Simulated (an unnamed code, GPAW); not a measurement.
# Cutoff, mesh and smearing for 2H-LaBr2 bilayer, AA, part 3 of 3

Aim: the settings at which the work function of 2H-LaBr2 bilayer, AA stops moving. Where a layer proves gapped, the work function hangs on where the smearing puts the Fermi level, and the band edges take its place.

GPAW 26.7.0 and the unnamed code; unnamed-code plane waves; layer without images along its normal, relaxation of atoms and in-plane cell, with D3(BJ) dispersion (the session's first sound run).

So far, upper work function (eV): 3.90 in steps 3, 6 and 9.

## 10. Scheme Methfessel-Paxton of order 0 (Gaussian), smearing 0.2 (continued)

Level of this step: GPAW, PAW setups; slab in vacuum (GPAW).

The electrostatic potential energy of an electron (without an applied field's), less the Fermi level, planar mean oscillates, so the rows of the table below give means over windows of 2.46 Å about each position, cut where the curve ends. Its maxima inside the range that stand out by 2 % of the span (Å: eV): 8.8: -3.22, 11.0: -3.27, 13.7: 3.64, 16.4: -3.27, 18.6: -3.22. Its minima: 8.0: -11.4, 10.0: -24.5, 11.9: -11.4, 15.5: -11.4, 17.5: -24.5, 19.4: -11.4.

The electrostatic potential energy of an electron (without an applied field's), less the Fermi level, planar mean by z; means over each step:

```
z (Å)  electrostatic potential energy of an electron (without an applied field's), less the Fermi level, planar mean (eV)
 1.23                                                                                                                3.90
 3.69                                                                                                                3.90
 6.15                                                                                                                3.21
 8.61                                                                                                               -8.70
11.07                                                                                                               -10.3
13.53                                                                                                                2.28
15.99                                                                                                               -7.16
18.45                                                                                                               -11.4
20.91                                                                                                                1.94
23.37                                                                                                                3.90
25.83                                                                                                                3.90
```

The highest filled level lies 0.228 eV under the Fermi level, so the ionisation energy from the upper face is 3.901 + 0.228 = 4.130 eV, against 4.130 eV in the base run.

## 11. All levels side by side

The series side by side:

| no. | run | upper ionisation energy (eV) |
| --- | --- | --- |
| 1 | pw | 4.130 |
| 2 | cutoff 700 | 4.131 |
| 3 | k mesh 14×14 | 4.162 |
| 4 | scheme Methfessel-Paxton of order 0 (Gaussian), smearing 0.2 | 4.130 |

## 12. Without the dipole layer

The dipole layer is taken out and the cell repeats along the normal.

run.py reads:

```python
import json
import numpy as np
from ase import Atoms
from gpaw import GPAW, PW

slab = Atoms(
    ['Br', 'La', 'Br', 'Br', 'La', 'Br'],
    positions=[
        [0.00000, 2.35461, 8.00000],
        [0.00000, -0.00000, 9.93229],
        [0.00000, 2.35461, 11.85779],
        [0.00000, 2.35461, 15.56459],
        [0.00000, -0.00000, 17.49008],
        [0.00000, 2.35461, 19.42237]],
    cell=[[4.07831, -0.0, -0.0], [-2.03915, 3.53192, -0.0], [-0.0, -0.0, 27.4224]],
    pbc=[True, True, True],
    magmoms=[0.0, 1.0, 0.0, 0.0, -1.0, 0.0])

slab.calc = GPAW(mode=PW(400), xc='PBE', kpts={'size': (9, 9, 1), 'gamma': True},
                 occupations={'name': 'fermi-dirac', 'width': 0.05}, nbands='140%',
                 convergence={'density': 1e-05}, maxiter=200,
                 symmetry={'tolerance': 1e-3}, txt='slab.txt')
result = {}
energy = slab.get_potential_energy()
fermi = slab.calc.get_fermi_level()
v = slab.calc.get_electrostatic_potential().mean((0, 1)) - fermi
n = slab.calc.get_pseudo_density().mean((0, 1))
L = slab.cell[2, 2]
z = np.arange(len(v)) * L / len(v)
low, high = slab.positions[:, 2].min(), slab.positions[:, 2].max()
below, above = np.interp([low - 5.8, high + 5.8], z, v)
slopes = [np.interp(x, z, np.gradient(v, z)) for x in (low - 5.8, high + 5.8)]
eps = np.array([[slab.calc.get_eigenvalues(k, s) for k in range(len(slab.calc.get_ibz_k_points()))]
                for s in range(slab.calc.get_number_of_spins())]) - fermi
top, bottom = eps[eps < 0].max(), eps[eps > 0].min()
dipole = slab.get_dipole_moment()[2]
print(f'energy {energy:.4f} eV, Fermi level {fermi:.4f} eV, dipole {dipole:.5f} e A')
print(f'potential 5.8 A off the faces, from the Fermi level: lower {below:.4f} eV, upper {above:.4f} eV')
print(f'slope of the potential there: lower {slopes[0]:.5f}, upper {slopes[1]:.5f} eV/A')
print(f'nearest levels on the mesh: {top:.4f} and {bottom:.4f} eV')
print('magnetic moment', round(slab.get_magnetic_moment(), 3))
result.update(energy=energy, fermi=fermi, dipole=dipole, below=below, above=above, slopes=slopes, edges=[top, bottom],
              z=z.tolist(), v=v.tolist(), n=n.tolist(), positions=slab.positions.tolist(),
              forces=slab.get_forces(apply_constraint=False).tolist(), moments=slab.get_magnetic_moments().tolist())
json.dump(result, open('result.json', 'w'))
```

On the command line:

```sh
$ OMP_NUM_THREADS=1 OPENBLAS_NUM_THREADS=1 python run.py
```

The program printed:

```text
energy -26.7406 eV, Fermi level 1.2578 eV, dipole -0.00014 e A
potential 5.8 A off the faces, from the Fermi level: lower 3.8953 eV, upper 3.8953 eV
slope of the potential there: lower 0.00000, upper -0.00001 eV/A
nearest levels on the mesh: -0.2351 and 0.3252 eV
magnetic moment -0.0
```

The run finished with changed settings (dipole = false and pbc_z = true); it serves as a test.

The two runs compared:

```
                    quantity  this run  sound run  difference
    upper work function (eV)    3.8953     3.8953      5.5e-5
    lower work function (eV)    3.8953     3.8953      6.9e-5
upper ionisation energy (eV)    4.1304     4.1304      4.0e-5
sum of the site moments (μB)  1.070e-6   1.615e-6     -5.5e-7
```

## 13. Side by side

Results are gathered.

This step: comparison of work functions, dipole (GPAW 26.7.0).

Ladder, by row:

| step | code | work function, upper (eV) | work function, lower (eV) | dipole (e Å) |
| --- | --- | --- | --- | --- |
| pw | GPAW | 3.895 | 3.895 | -1.39e-4 |
| ecut200 | GPAW | 3.913 | 3.913 | -1.46e-4 |
| ecut300 | GPAW | 3.895 | 3.895 | -1.41e-4 |
| ecut700 | GPAW | 3.895 | 3.895 | -1.39e-4 |
| k3 | GPAW | 3.879 | 3.879 | -1.36e-4 |
| k5 | GPAW | 3.937 | 3.937 | -1.36e-4 |
| k14 | GPAW | 3.901 | 3.901 | -1.38e-4 |
| smear | GPAW | 3.901 | 3.902 | -1.32e-4 |
| nodip | GPAW | 3.895 | 3.895 | -1.44e-4 |

## 14. What came out

```json
{
 "work function, both faces (Fermi level placed in the gap by the smearing)": "3.90 eV",
 "ionisation energy from the upper face (highest filled level on the mesh)": "4.13 eV",
 "electron affinity from the upper face (lowest empty Kohn-Sham level on the mesh)": "3.57 eV",
 "dipole along the normal": "-1.4e-4 e Å, near the numerical noise"
}
```

In words: With plane waves and PBE the ionisation energy from the upper face is 4.13 eV and the Kohn-Sham electron affinity 3.57 eV. The levels nearest the Fermi level on the mesh lie 0.560 eV apart, so the slab is gapped there: the smearing puts the Fermi level inside the gap, and from either face the ionisation energy is the work function plus 0.24 eV. Both are Kohn-Sham levels on the mesh, and semilocal gaps are too small, so the affinity tends to come out too large and the ionisation energy too small. Work functions of a gapped slab move with the place of the Fermi level in the gap; over the runs without a planted fault the highest filled level on the mesh lies 4.13 (smear) to 4.28 eV (k5) under the upper vacuum level. The layers' spacing was relaxed with a D3(BJ) dispersion term, which the later single points do not need. With elements this heavy, spin-orbit coupling can move band edges by tenths of an eV. One magnetic start was tried; another order may lie lower. The layer's cell and atoms come from the relaxation; spin-orbit coupling and temperature are left out.

[Logs are printed without paths, hosts, clocks, repeated set-up lines and the standing remarks that a program may print on its own settings, such as how far it seeks lower states.]

[Hosts, paths, dates, database ids (printed as entryN), source tags and the programs' standing remarks are cut or masked in the printed files.]
